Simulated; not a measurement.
# One crystal, many levels of theory: SnS (puckered layers in the stacking of the orthorhombic crystal)

What gap does each level of theory give for SnS (puckered layers in the stacking of the orthorhombic crystal), and in what time?

Method: density functionals, hybrids and G0W0, plane waves, PAW.

Most raw output is cut from this account.

**1. Starting point**

The cell holds 12 atoms: 6 Sn and 6 S. Cell: a = 4.264 Å, b = 4.019 Å, c = 51.300 Å, α = 90.0°, β = 90.0°, γ = 90.0°. Regions: layer 1, 4 atoms (2 Sn and 2 S); layer 2, 4 atoms (2 Sn and 2 S); layer 3, 4 atoms (2 Sn and 2 S). Vacuum lies along c.

The structure was relaxed with PBE-D3(BJ). The runs that relaxed it are not among those shown. The default PAW set here is soft_2. Its files were made with PBE. The Coulomb interaction is cut off across the vacuum.

**2. PBE on the 4×6×1 mesh**

Levels along a band path and on the mesh show where this functional puts the band edges.

This step: DFT, PBE, plane waves, PAW.

input.yaml reads:

```yaml
crystal:
  lattice:
    - [4.2639620041, 0.0, 0.0]
    - [0.0, 4.0191213987, 0.0]
    - [0.0, 0.0, 51.3]
  atoms:
    - { symbol: Sn, position: [0.1039745906, 0.25, 0.3632162494] }
    - { symbol: Sn, position: [0.6094063758, 0.75, 0.4199363656] }
    - { symbol: S, position: [0.5243604677, 0.75, 0.3693505101] }
    - { symbol: S, position: [0.0250223334, 0.25, 0.4136603584] }
    - { symbol: Sn, position: [0.8941586969, 0.75, 0.5285210091] }
    - { symbol: Sn, position: [0.3941586969, 0.25, 0.4714789909] }
    - { symbol: S, position: [0.4830775357, 0.25, 0.5223380763] }
    - { symbol: S, position: [0.9830775357, 0.75, 0.4776619237] }
    - { symbol: Sn, position: [0.1094063758, 0.25, 0.5800636344] }
    - { symbol: Sn, position: [0.6039745906, 0.75, 0.6367837506] }
    - { symbol: S, position: [0.5250223334, 0.75, 0.5863396416] }
    - { symbol: S, position: [0.0243604677, 0.25, 0.6306494899] }
  periodic: [true, true, false]
kpoints:
  mp_grid: { grid: [4, 6, 1] }
  band_path:
    path: [[0, 0, 0], [0.5, 0, 0], [0.5, 0.5, 0], [0, 0.5, 0], [0, 0, 0]]
    npoints: 10
hamiltonian:
  xc: pbe
scf:
  occupations: { method: fermi_dirac, width: 0.02 }
  n_extra_bands: 8
output:
  eigenvalues: true
  write_density: true
  write_potential: true
  elf: true
  volumetric_format: npy
```

The run is started by

```
$ dft run input.yaml --threads 3 --pin off --max-ram 92160MiB --backend cuda --events-out ev --progress --plain --runs-dir out --devices 1 --max-vram 13GiB  # rebuilt from the run's record
```

Wall time 11 s (1 × NVIDIA H100 80GB HBM3 (shared by 6 runs) with 3 threads of AMD EPYC 7R13 (Zen 3), shared host); peak memory 1.3 GiB; 23 s of CPU time.

Numbers from this step:

```
filled bands                    : 60
gap                             : 0.9182 eV
valence top at                  : k = (0.450, 0.000, 0.000)
conduction bottom at            : k = (0.000, 0.333, 0.000)
least direct gap                : 1.187 eV
cell height                     : 51.3 Å
thickness between outer atoms   : 14.03 Å
ionisation potential (top face) : 4.322 eV
electron affinity (top face)    : 3.404 eV
```

Over mesh and path the gap is 0.918 eV, from k = (0.450, 0.000, 0.000) to k = (0.000, 0.333, 0.000). The least direct gap found is 1.187 eV, at k = (0.000, 0.333, 0.000). On the 4×6×1 mesh alone the same run gives 0.969 eV, so that mesh misses an edge of PBE: 0.969 − 0.918 = +0.051 eV. The program's warnings for this run: xc potential rough in thin density.

**3. PBE+SOC on the 4×6×1 mesh**

This run has two-component orbitals with spin-orbit coupling.

This step: DFT, PBE with spin-orbit coupling, plane waves, PAW.

input.yaml, as its differences from that of step 2:

```diff
@@ -22,4 +22,10 @@
   band_path:
-    path: [[0, 0, 0], [0.5, 0, 0], [0.5, 0.5, 0], [0, 0.5, 0], [0, 0, 0]]
-    npoints: 10
+    path:
+      - [0.0, 0.0, 0.0]
+      - [0.5, 0.0, 0.0]
+      - [0.5, 0.5, 0.0]
+      - [0.0, 0.5, 0.0]
+      - [0.45, 0.0, 0.0]
+      - [0.0, 0.3333333333, 0.0]
+    npoints: 1
 hamiltonian:
@@ -28,8 +34,7 @@
   occupations: { method: fermi_dirac, width: 0.02 }
-  n_extra_bands: 8
+  n_extra_bands: 16
+magnetization:
+  noncollinear: true
+  spin_orbit: true
 output:
   eigenvalues: true
-  write_density: true
-  write_potential: true
-  elf: true
-  volumetric_format: npy
```

Elapsed: 9.7 s, on 1 × NVIDIA H100 80GB HBM3 (shared by 6 runs) with 3 threads; peak memory 1.6 GiB.

This step gave:

| Property | Result |
| --- | --- |
| gap | 0.8905 eV |
| valence top at | k = (0.450, 0.000, 0.000) |
| conduction bottom at | k = (0.000, 0.333, 0.000) |
| least direct gap | 1.159 eV |
| cell height | 51.3 Å |
| thickness between outer atoms | 14.03 Å |
| ionisation potential (top face) | 4.327 eV |
| electron affinity (top face) | 3.436 eV |

Over mesh and listed points the gap is 0.891 eV, from k = (0.450, 0.000, 0.000) to k = (0.000, 0.333, 0.000). The least direct gap found is 1.159 eV, at k = (0.000, 0.333, 0.000). On the 4×6×1 mesh alone the same run gives 0.942 eV, so that mesh misses an edge of PBE+SOC: 0.942 − 0.891 = +0.051 eV. PBE+SOC against PBE: 0.891 − 0.918 = −0.027 eV, with the same mesh, set of files (read in its fully relativistic form for the spin-orbit run) and cutoff, and both edges at the same k points. The spin-orbit run sees mesh and listed points alone, so its gap is an upper bound: the coupling can move an edge off these points, the more so as this crystal has no centre of inversion, and the change over the zone, its sign included where it is small, is not known.

**4. HSE06 on the 4×6×1 mesh**

HSE06 mixes in a quarter of exact exchange at short range.

This step: DFT, HSE06, plane waves, PAW.

input.yaml, as its differences from that of step 3:

```diff
@@ -31,9 +31,6 @@
 hamiltonian:
-  xc: pbe
+  xc: hse06
 scf:
-  occupations: { method: fermi_dirac, width: 0.02 }
-  n_extra_bands: 16
-magnetization:
-  noncollinear: true
-  spin_orbit: true
+  occupations: { method: fixed }
+  n_extra_bands: 8
 output:
```

Run time: 2 min. Hardware: 1 × NVIDIA H100 80GB HBM3 (shared by 6 runs) with 3 threads; peak memory 2.6 GiB.

Numbers from this step:

| Item | Value |
| --- | --- |
| gap | 1.293 eV |
| valence top at | k = (0.450, 0.000, 0.000) |
| conduction bottom at | k = (0.000, 0.333, 0.000) |
| least direct gap | 1.659 eV |
| ionisation potential (top face) | 4.539 eV |
| electron affinity (top face) | 3.247 eV |
| exact-exchange fraction | 0.25 |

Over mesh and listed points the gap is 1.293 eV, from k = (0.450, 0.000, 0.000) to k = (0.000, 0.333, 0.000). The least direct gap found is 1.659 eV, at k = (0.450, 0.000, 0.000). On the 4×6×1 mesh alone the same run gives 1.337 eV, so that mesh misses an edge of HSE06: 1.337 − 1.293 = +0.044 eV. HSE06 against PBE: 1.293 − 0.918 = +0.375 eV, with the same mesh, files and cutoff, and both edges at the same k points.

**5. G0W0@PBE, 6×6×1 mesh, 1704 empty bands, screening to 90 eV**

G0W0 replaces the xc potential by a self-energy built once from the orbitals of the start. Levels are corrected in the window of bands that the input names, at points of the mesh.

This step: G0W0 on PBE, plane waves, PAW.

input.yaml, as its differences from that of step 4:

```diff
@@ -20,18 +20,13 @@
 kpoints:
-  mp_grid: { grid: [4, 6, 1] }
-  band_path:
-    path:
-      - [0.0, 0.0, 0.0]
-      - [0.5, 0.0, 0.0]
-      - [0.5, 0.5, 0.0]
-      - [0.0, 0.5, 0.0]
-      - [0.45, 0.0, 0.0]
-      - [0.0, 0.3333333333, 0.0]
-    npoints: 1
+  mp_grid: { grid: [6, 6, 1] }
 hamiltonian:
-  xc: hse06
+  xc: pbe
 scf:
   occupations: { method: fixed }
-  n_extra_bands: 8
-output:
-  eigenvalues: true
+  convergence: { dr2_threshold: 1.0e-10 }
+gw:
+  n_empty_bands: 1704
+  ecut_chi: 90.0
+  qp_bands: [v4, c4]
+  qp_kpoints: band_edges
+  screening: { model: contour_deformation }
```

Wall time 13 min (1 × NVIDIA H100 80GB HBM3 (shared by 6 runs) with 3 threads); peak memory 16 GiB; 20 min of CPU time.

This step gave:

| Item | Value |
| --- | --- |
| bands summed | 1764 |
| plane waves in the screening matrix | 1699 |
| G0W0 gap over the corrected points | 1.358 eV |
| k of the valence top | -0.5, 0, 0 |
| k of the conduction bottom | 0, 0.3333, 0 |
| starting gap on the mesh | 0.9684 eV |
| Z at the valence top | 0.7464 |
| Z at the conduction bottom | 0.7594 |
| least direct G0W0 gap over the corrected points | 1.658 eV |

Over 12 of 16 irreducible mesh points the G0W0 gap is 1.358 eV, from k = (-0.500, 0.000, 0.000) to k = (0.000, 0.333, 0.000). The PBE gap of this run on the mesh is 0.968 eV. The two states that bound the G0W0 gap lie that far apart at the start, so the correction of the gap is 1.358 − 0.968 = +0.390 eV. The program's warnings for this run: subspace factor gpu capped.

**6. All levels together**

Each gap is the least one over the points named; times are wall times on shared hosts, not benchmarks. A G0W0 time includes the run's own self-consistent start. Runs with listed points see these and the mesh alone, so an edge that moves elsewhere is missed. Rows marked * are further runs, not shown as steps, whose inputs differ from the G0W0 step on the same start in the columns given; solver thresholds can differ too.

```
    level   mesh       files, cutoff  bands summed, screening                            points  gap (eV)             valence top      conduction bottom  least direct gap (eV)     time
      PBE  4×6×1  soft_2 PAW, 420 eV                        -                     mesh and path     0.918   (0.450, 0.000, 0.000)  (0.000, 0.333, 0.000)                  1.187     11 s
  PBE+SOC  4×6×1  soft_2 PAW, 420 eV                        -            mesh and listed points     0.891   (0.450, 0.000, 0.000)  (0.000, 0.333, 0.000)                  1.159    9.7 s
    HSE06  4×6×1  soft_2 PAW, 420 eV                        -            mesh and listed points     1.293   (0.450, 0.000, 0.000)  (0.000, 0.333, 0.000)                  1.659    2 min
G0W0@PBE*  6×6×1  soft_2 PAW, 420 eV               765, 50 eV  12 of 16 irreducible mesh points     1.242  (-0.500, 0.000, 0.000)  (0.000, 0.333, 0.000)                  1.557  3.6 min
 G0W0@PBE  6×6×1  soft_2 PAW, 420 eV              1764, 90 eV  12 of 16 irreducible mesh points     1.358  (-0.500, 0.000, 0.000)  (0.000, 0.333, 0.000)                  1.658   13 min
```

**7. Summary of results**

```json
{"PBE, over mesh and path": "0.918 eV", "PBE+SOC, over mesh and listed points": "0.891 eV", "HSE06, over mesh and listed points": "1.293 eV", "G0W0@PBE (1764 bands, 6×6×1), over 12 of 16 irreducible mesh points": "1.358 eV", "known limits": "finite bands, screening cutoff and k mesh; no spin-orbit coupling in G0W0"}
```

The rows run from 0.891 eV (PBE+SOC) to 1.358 eV (G0W0@PBE (1764 bands, 6×6×1)). They differ in mesh, bands and screening cutoff of G0W0 and the points over which the gap was sought as well as in level, so only pairs that share these are like for like. PBE+SOC against PBE: 0.891 − 0.918 = −0.027 eV, with the same mesh, set of files (read in its fully relativistic form for the spin-orbit run) and cutoff, and both edges at the same k points. The spin-orbit run sees mesh and listed points alone, so its gap is an upper bound: the coupling can move an edge off these points, the more so as this crystal has no centre of inversion, and the change over the zone, its sign included where it is small, is not known. HSE06 against PBE: 1.293 − 0.918 = +0.375 eV, with the same mesh, files and cutoff, and both edges at the same k points. G0W0@PBE (1764 bands, 6×6×1) moves the gap of its own start on the mesh by 1.358 − 0.968 = +0.390 eV, between the same two levels. Over mesh and path, PBE puts the valence top at k = (0.450, 0.000, 0.000), where no G0W0 correction was computed. The G0W0 gap over the whole zone is therefore not known from this run; at its settings it can only be equal to or under the 1.358 eV found, and no correction is carried over from another point. For the start itself the gap is 0.918 eV over mesh and path and 0.968 eV on the mesh of the G0W0 run, in runs that differ in mesh (4×6×1 and 6×6×1). What spin-orbit coupling does to the G0W0 levels was not computed, so no sum with the G0W0 gap is formed. For G0W0@PBE: from 765 bands and 50 eV to 1764 bands and 90 eV the gap moves by 1.358 − 1.242 = +0.116 eV; bands and screening cutoff rise together, so their parts are not told apart. Two runs can't test a law of convergence, so the limit is not known. For G0W0@PBE (1764 bands, 6×6×1): the program's warnings for this run: subspace factor gpu capped. The G0W0 runs are scalar-relativistic. No pair of G0W0 runs that differ in the mesh alone is shown (6×6×1 is a supercell whose nearest images lie 24 Å apart), so the error from the mesh is not known here. G0W0 is shown with one set of atomic data (soft_2 PAW), so the error from the files is not known here.

[Paths, hosts, dates, memory and timing lines, banners, echoed tables and standing remarks are left out of the program output.]

[Logs are printed without paths, hosts, clocks, repeated set-up lines and the standing remarks that a program may print on its own settings, such as how far it seeks lower states.]

[Runs of the session that timed out or met a known fault of the program may be left out.]

[Cells called generated may have been cut or substituted from an entry of the Crystallography Open Database or the Materials Project.]

[Hosts, paths, dates, database ids (printed as entryN), source tags and the programs' standing remarks are cut or masked in the printed files.]
